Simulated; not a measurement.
## Puckered SnS bilayer (AB) in a perpendicular field

Wanted: the out-of-plane response of the puckered SnS bilayer (AB). A positive field points along +c.

Program: an electronic-structure code. Level of theory: plane-wave DFT, PBE-D3(BJ), built-in PAW. Results are calculated unless marked as measured.

Most raw output is cut from this account.

### Step 1. Starting point

The cell holds 8 atoms: 4 Sn and 4 S. Cell: a = 4.300 Å, b = 4.080 Å, c = 47.575 Å, α = 90.0°, β = 90.0°, γ = 90.0°. Regions: layer 1: puckered SnS, 4 atoms (2 Sn and 2 S); layer 2: puckered SnS, 4 atoms (2 Sn and 2 S). Vacuum lies along c.

### Step 2. Relaxing the slab

The starting cell is a guess, so the in-plane lattice and the atoms are relaxed first, with the slab cut off from its images along the normal.

Input file input.yaml:

```yaml
crystal:
  lattice:
    - [4.3, 0.0, 0.0]
    - [0.0, 4.08, 0.0]
    - [0.0, 0.0, 47.5751999986]
  atoms:
    - { symbol: Sn, position: [0.06, 0.0, 0.4130303183] }
    - { symbol: S, position: [0.44, 0.5, 0.4151322538] }
    - { symbol: S, position: [0.94, 0.0, 0.4663690326] }
    - { symbol: Sn, position: [0.56, 0.5, 0.4684709681] }
    - { symbol: Sn, position: [0.06, 0.5, 0.5315290319] }
    - { symbol: S, position: [0.44, 0.0, 0.5336309674] }
    - { symbol: S, position: [0.94, 0.5, 0.5848677462] }
    - { symbol: Sn, position: [0.56, 0.0, 0.5869696817] }
  periodic: [true, true, false]
kpoints:
  mp_grid: { grid: [8, 8, 1] }
hamiltonian:
  xc: pbe
  dispersion: d3bj
scf:
  occupations: { method: fermi_dirac, width: 0.05 }
  convergence: { dr2_threshold: 1.0e-09 }
relax:
  f_tol: 0.004
  max_steps: 90
  cell: {}
output:
  write_potential: true
  write_density: true
  volumetric_format: npy
```

On the command line:

```console
$ dft run input.yaml --threads 4 --pin off --max-ram 8192MiB --backend cpu --events-out ev --progress --plain --runs-dir out
```

Elapsed: 3.1 min, on 4 threads of Intel Xeon Platinum 8488C (Sapphire Rapids), shared host; peak memory 1.6 GiB.

Step by step:

```csv
step,energy less that of the first step (eV),largest force component (eV/Å),volume (Å³)
1,0.0000,0.6687,834.66
2,-0.3060,0.2774,833.80
3,-0.3240,0.0941,826.66
4,-0.3390,0.0591,809.02
5,-0.3418,0.0424,801.72
6,-0.3412,0.0615,806.97
7,-0.3427,0.0072,803.79
8,-0.3427,0.0013,803.46
9*,-0.3415,0.0015,803.46
```

Relaxation steps marked * repeat the geometry before them on a plane-wave basis chosen anew for their cell, so energy and pressure can jump there. Relaxation step 6 was tried and not accepted.

The run keeps the 4 symmetry operations that it works with, so distortions that break them were not tested.

| cell as run | before | after | change |
| --- | --- | --- | --- |
| a (Å) | 4.300 | 4.178 | -2.8 % |
| b (Å) | 4.080 | 4.042 | -0.9 % |

The atoms that moved most (Å, along periodic axes as changes of fractional coordinates times the final cell, across vacuum about the mean position):

```csv
atom,dx,dy,dz,length
Sn1,-0.128,0.000,-0.131,0.184
Sn8,-0.128,0.000,0.131,0.184
Sn5,-0.100,0.000,-0.134,0.167
Sn4,-0.100,0.000,0.134,0.167
S3,0.116,0.000,-0.088,0.146
S6,0.116,0.000,0.088,0.146
S2,0.113,0.000,0.087,0.142
S7,0.113,0.000,-0.087,0.142
```

The lattice constant a goes from 4.300 to 4.178 Å.

### Step 3. Single point, field 0, start network

A sawtooth potential applies the field, turning back in the middle of the vacuum. With the dipole correction the typed value is the field outside the slab. The induced dipole is small, so the SCF threshold is tight.

The cell differs from the one that the last finished run ended in (c 47.575 → 26.538 Å).

Input file input.yaml:

```yaml
crystal:
  lattice:
    - [4.1783794672, 0.0, 0.0]
    - [0.0, 4.0418279407, 0.0]
    - [0.0, 0.0, 26.5380209556]
  atoms:
    - { symbol: Sn, position: [0.0292678552, 0.0, 0.339136065] }
    - { symbol: S, position: [0.4669855454, 0.5, 0.3511173414] }
    - { symbol: S, position: [0.9677864851, 0.0, 0.4363862852] }
    - { symbol: Sn, position: [0.5359601143, 0.5, 0.4485183271] }
    - { symbol: Sn, position: [0.0359601143, 0.5, 0.5514816729] }
    - { symbol: S, position: [0.4677864851, 0.0, 0.5636137148] }
    - { symbol: S, position: [0.9669855454, 0.5, 0.6488826586] }
    - { symbol: Sn, position: [0.5292678552, 0.0, 0.660863935] }
kpoints:
  mp_grid: { grid: [10, 12, 1] }
  band_path:
    path:
      - [0, 0, 0]
      - [0.5, 0, 0]
      - [0.5, 0.5, 0]
      - [0, 0, 0]
      - [0, 0.5, 0]
      - [0.5, 0.5, 0]
    npoints: 16
hamiltonian:
  xc: pbe
  dispersion: d3bj
scf:
  occupations: { method: fermi_dirac, width: 0.02585 }
  convergence: { dr2_threshold: 1.0e-10 }
efield:
  axis: 3
  dipole_correction: true
  ramp_position: 0.97
  ramp_width: 0.06
  amplitude: 0
output:
  dos: { projected: true, e_range: [-6, 5] }
  write_potential: true
  write_density: true
  volumetric_format: npy
  elf: true
```

Wall time 48 s (4 threads); peak memory 1.7 GiB.

This step gave:

- gap on the k-mesh: 1.202 eV
- dipole along the normal: 4.18e-7 e·Å
- gap along the path: 1.149 eV
- smallest direct gap along the path: 1.182 eV
- ionisation energy, upper face: 4.442 eV
- electron affinity, upper face: 3.293 eV
- gap, the smaller of path and mesh: 1.149 eV

Running mean over a fixed 2.5 Å (it still follows the layers) of the planar mean; the ramp of the sawtooth is left out. Table of electron's electrostatic potential energy less the Fermi level by z:

| z (Å) | electron's electrostatic potential energy less the Fermi level (eV) |
| --- | --- |
| 3.5 | 3.89 |
| 4.0 | 3.89 |
| 4.5 | 3.89 |
| 5.0 | 3.89 |
| 5.5 | 3.88 |
| 6.0 | 3.84 |
| 6.5 | 3.70 |
| 7.0 | 3.12 |
| 7.5 | 1.82 |
| 8.0 | -0.0127 |
| 8.5 | -2.11 |
| 9.0 | -3.12 |
| 9.5 | -3.09 |
| 10.0 | -3.22 |
| 10.5 | -3.53 |
| 11.0 | -3.14 |
| 11.5 | -3.17 |
| 12.0 | -3.15 |
| 12.5 | -2.24 |
| 13.0 | -1.23 |
| 13.5 | -1.20 |
| 14.0 | -2.14 |
| 14.5 | -3.13 |
| 15.0 | -3.19 |
| 15.5 | -3.11 |
| 16.0 | -3.52 |
| 16.5 | -3.25 |
| 17.0 | -3.07 |
| 17.5 | -3.13 |
| 18.0 | -2.25 |
| 18.5 | -0.173 |
| 19.0 | 1.70 |
| 19.5 | 3.05 |
| 20.0 | 3.67 |
| 20.5 | 3.84 |
| 21.0 | 3.88 |
| 21.5 | 3.89 |
| 22.0 | 3.89 |
| 22.5 | 3.89 |
| 23.0 | 3.89 |

The density of states has structure finer than the step of the table below, so its rows give means over 0.2 eV, whole bins alone (the curve runs from -6 to 2.27 eV). Peaks (eV: height): -4.07: 7.04, -3.55: 7.45, -3.08: 7.18, -2.47: 10.8, -1.48: 7.04, -1.01: 13.4, 2.08: 7.58.

The density of states by energy, zero at the Fermi level of the run, which the smearing sets inside the gap; means over each step:

energy (eV), density of states (states/eV a cell) and a bar:
```
     -5.8        0.7 ##
     -5.6        0.6 ##
     -5.4        1.8 ######
     -5.2        2.5 #########
     -5.0        3.1 ###########
     -4.8        3.9 #############
     -4.6        3.1 ###########
     -4.4        3.6 ############
     -4.2        5.1 ##################
     -4.0        6.1 #####################
     -3.8        5.3 ##################
     -3.6        6.8 #######################
     -3.4        5.8 ####################
     -3.2        6.1 #####################
     -3.0        6.5 ######################
     -2.8        6.2 #####################
     -2.6        8.7 ##############################
     -2.4        8.5 #############################
     -2.2        4.0 ##############
     -2.0        3.7 #############
     -1.8        3.3 ###########
     -1.6        4.7 ################
     -1.4        6.0 #####################
     -1.2        5.8 ####################
     -1.0        8.1 ############################
     -0.8        1.6 #####
     -0.6        0.1 
     -0.4        0.0 
     -0.2        0.0 
      0.0        0.0 
      0.2        0.0 
      0.4        0.0 
      0.6        0.2 #
      0.8        1.2 ####
      1.0        3.4 ############
      1.2        5.0 #################
      1.4        4.7 ################
      1.6        4.4 ###############
      1.8        3.8 #############
      2.0        5.0 #################
```

Projected DOS per atom over height of the atomic layer and energy from the Fermi level. Layers: SnS SnS SnS SnS from below.

Ten even steps from '_' (0.00 states/eV) to '@' (0.99 states/eV), each cell a mean:
```
##++++##
++====++
++****++
--------
________
________
________
________
********
%%****%%
==++++==
++====++
@@@@@@@@
%%%%%%%%
########
%%####%%
########
==++++==
--====--
--------
..::::..
________
```
Columns: height of the atomic layer (Å) from 9.16 to 17.4 (not evenly spaced); rows upwards: energy from the Fermi level (eV) from -5.96 to 2.23.

Electronic bands along the path, in eV, zero at the Fermi level of the run, which the smearing sets inside the gap:

```csv
point,band 37,band 38,band 39,band 40,band 41,band 42,band 43,band 44
Γ,-2.44,-2.43,-0.92,-0.87,0.60,2.06,2.63,2.83
halfway,-1.55,-1.43,-1.08,-0.92,1.12,1.19,2.13,2.29
X,-1.24,-1.24,-0.80,-0.80,1.08,1.08,1.48,1.48
halfway,-2.27,-2.27,-1.69,-1.69,1.62,1.62,2.69,2.69
S,-2.34,-2.34,-2.25,-2.25,2.48,2.48,2.79,2.79
halfway,-1.89,-1.81,-1.03,-0.99,1.12,1.52,2.06,2.22
Γ,-2.44,-2.43,-0.92,-0.87,0.60,2.06,2.63,2.83
halfway,-1.43,-1.40,-1.36,-1.08,1.14,1.53,1.86,2.08
Y,-1.49,-1.13,-1.08,-0.60,1.00,1.16,1.19,1.21
halfway,-2.22,-2.04,-1.92,-1.89,1.54,1.75,2.43,2.57
S,-2.34,-2.34,-2.25,-2.25,2.48,2.48,2.79,2.79
```

Electrostatic potential energy in the ca plane at fractional y = 0.000, with atoms of Sn and S within 0.2 Å of it. With pseudopotentials it is smooth inside the atoms' cores, unlike the true potential.

Values in eV, 6 rows by 16 columns, each cell a mean:
```
  5   5   5   5   5   5   3  -9  -9  -4 -29 -13   5   4   4   4
  5   5   5   5   5   5   5   0  -2   3  -5   1   5   1   0  -1
  5   5   5   5   5   5   5   4   4   5   4   4   5 -19 -24  -8
  5   5   5   5   5   5   5   3   2   4   4   5   4 -20 -25  -5
  5   5   5   5   5   5   4  -8 -11   1  -2   3   5  -1  -2   3
  5   5   5   5   5   5   2  -6  -2  -6 -28 -12   5   4   4   5
```
Columns run along c (16.0 Å, from fractional 0.04 to 0.65 of the cell; values clipped at the 3rd and 97th percentile), rows up along a (4.2 Å). Atoms in or near the plane, at fractional coordinates: Sn at (0.34, 0.03), S at (0.44, 0.97), S at (0.56, 0.47).

ELF in the ca plane at fractional y = 0.000, with atoms of Sn and S within 0.2 Å of it. It is the smooth field of the valence electrons, not physical close to the nuclei.

Ten even steps from '0' (0.00) to '9' (0.87), each cell a mean:
```
00000000000001479986410134894059840000000000
00000000000000247997543323798789720012331101
00000000000000013566543322478987400257876312
00000000000000000112222100146653101599998632
00000000000000000000000000011211002799569842
00000000000000000000000000000000003896028952
00000000000000000011111100001110002798359852
00000000000000001344332211135653101589998732
00000000000000135775432322479998400257886311
00000000000001358985300123799899820013442100
00000000000001479985200024895269940000100000
```
Columns run along c (16.0 Å, from fractional 0.04 to 0.65 of the cell), rows up along a (4.2 Å). Atoms in or near the plane, at fractional coordinates: Sn at (0.34, 0.03), S at (0.44, 0.97), S at (0.56, 0.47).

Valence density in the ca plane at fractional y = 0.000, with atoms of Sn and S within 0.2 Å of it. It is the smooth field of the valence electrons, not physical close to the nuclei.

Values in units of 1e0 e/Å³, 6 rows by 16 columns, each cell a mean:
```
0.0 0.0 0.0 0.0 0.0 0.0 0.1 1.7 2.8 0.5 0.8 0.7 0.1 0.1 0.1 0.1
0.0 0.0 0.0 0.0 0.0 0.0 0.0 0.2 0.2 0.1 0.5 0.3 0.1 0.3 0.3 0.2
0.0 0.0 0.0 0.0 0.0 0.0 0.0 0.0 0.1 0.0 0.1 0.1 0.1 0.8 0.9 0.6
0.0 0.0 0.0 0.0 0.0 0.0 0.0 0.1 0.1 0.0 0.1 0.0 0.1 0.8 0.8 0.4
0.0 0.0 0.0 0.0 0.0 0.0 0.0 0.7 1.1 0.2 0.4 0.2 0.1 0.3 0.4 0.1
0.0 0.0 0.0 0.0 0.0 0.0 0.1 4.0 7.1 0.5 0.9 0.7 0.1 0.1 0.1 0.0
```
Columns run along c (16.0 Å, from fractional 0.04 to 0.65 of the cell), rows up along a (4.2 Å). Atoms in or near the plane, at fractional coordinates: Sn at (0.34, 0.03), S at (0.44, 0.97), S at (0.56, 0.47).

The gap is 1.15 eV, with the valence edge 4.44 eV and the conduction edge 3.29 eV under the upper vacuum level.

### Step 4. Atoms held, field 0.05 V/Å

input.yaml: that of step 3 with these lines changed.

```diff
@@ -36,5 +36,4 @@
   ramp_width: 0.06
-  amplitude: 0
+  amplitude: 0.05
 output:
-  dos: { projected: true, e_range: [-6, 5] }
   write_potential: true
@@ -42,2 +41 @@
   volumetric_format: npy
-  elf: true
```

The job ended after 32 s (4 threads; peak memory 1.4 GiB).

The dipole is 0.0499 e·Å, and the gap 1.148 eV.

### Step 5. Single point, field -0.05 V/Å

input.yaml: that of step 4 with these lines changed.

```diff
@@ -36,3 +36,3 @@
   ramp_width: 0.06
-  amplitude: 0.05
+  amplitude: -0.05
 output:
```

Elapsed: 32 s, on 4 threads; peak memory 1.4 GiB; 2.1 min of CPU time.

The dipole is -0.0499 e·Å, and the gap 1.148 eV.

### Step 6. Single point, field 0.1 V/Å

input.yaml: that of step 5 with these lines changed.

```diff
@@ -34,5 +34,5 @@
   dipole_correction: true
-  ramp_position: 0.97
-  ramp_width: 0.06
-  amplitude: -0.05
+  ramp_position: 0.9657
+  ramp_width: 0.0686
+  amplitude: 0.1
 output:
```

It took 32 s on 4 threads; peak memory 1.4 GiB.

The dipole is 0.0998 e·Å, and the gap 1.145 eV.

### Step 7. Atoms held, field -0.1 V/Å

input.yaml: that of step 6 with these lines changed.

```diff
@@ -36,3 +36,3 @@
   ramp_width: 0.0686
-  amplitude: 0.1
+  amplitude: -0.1
 output:
```

Elapsed: 33 s, on 4 threads; peak memory 1.4 GiB.

The dipole is -0.0998 e·Å, and the gap 1.145 eV.

### Step 8. Atoms held, field 0.2 V/Å

input.yaml: that of step 7 with these lines changed.

```diff
@@ -36,3 +36,3 @@
   ramp_width: 0.0686
-  amplitude: -0.1
+  amplitude: 0.2
 output:
```

Run time: 42 s. Hardware: 4 threads; peak memory 1.4 GiB; 2.7 min of CPU time.

The dipole is 0.200 e·Å, and the gap 1.135 eV.

### Step 9. Single point, field -0.2 V/Å

input.yaml: that of step 8 with these lines changed.

```diff
@@ -36,3 +36,3 @@
   ramp_width: 0.0686
-  amplitude: 0.2
+  amplitude: -0.2
 output:
```

Wall time 38 s (4 threads); peak memory 1.4 GiB.

The dipole is -0.200 e·Å, and the gap 1.135 eV.

### Step 10. Single point, field 0.3 V/Å

input.yaml: that of step 9 with these lines changed.

```diff
@@ -34,5 +34,5 @@
   dipole_correction: true
-  ramp_position: 0.9657
-  ramp_width: 0.0686
-  amplitude: -0.2
+  ramp_position: 0.963
+  ramp_width: 0.074
+  amplitude: 0.3
 output:
```

The job ended after 35 s (4 threads; peak memory 1.4 GiB; 2.3 min of CPU time).

The dipole is 0.299 e·Å, and the gap 1.119 eV.

### Step 11. Atoms held, field -0.3 V/Å

input.yaml: that of step 10 with these lines changed.

```diff
@@ -36,3 +36,3 @@
   ramp_width: 0.074
-  amplitude: 0.3
+  amplitude: -0.3
 output:
```

It took 37 s on 4 threads; peak memory 1.4 GiB; 2.4 min of CPU time.

The dipole is -0.299 e·Å, and the gap 1.119 eV.

(Continued in part 2 of 2.)

[Logs are printed without paths, hosts, clocks, repeated set-up lines and the standing remarks that a program may print on its own settings, such as how far it seeks lower states.]

[Hosts, paths, dates, database ids (printed as entryN), source tags and the programs' standing remarks are cut or masked in the printed files.]

[Maps of the electrostatic potential energy from the program leave out the sawtooth potential of an applied field or a dipole correction, so their vacuum need not be flat; planar profiles and work functions include it.]

[The density of states shown here was stored with 400 of the rows of the run's finer table, so its peaks can read low, often by over a quarter, or be missed, and its means over a window can be off by a tenth or more.]
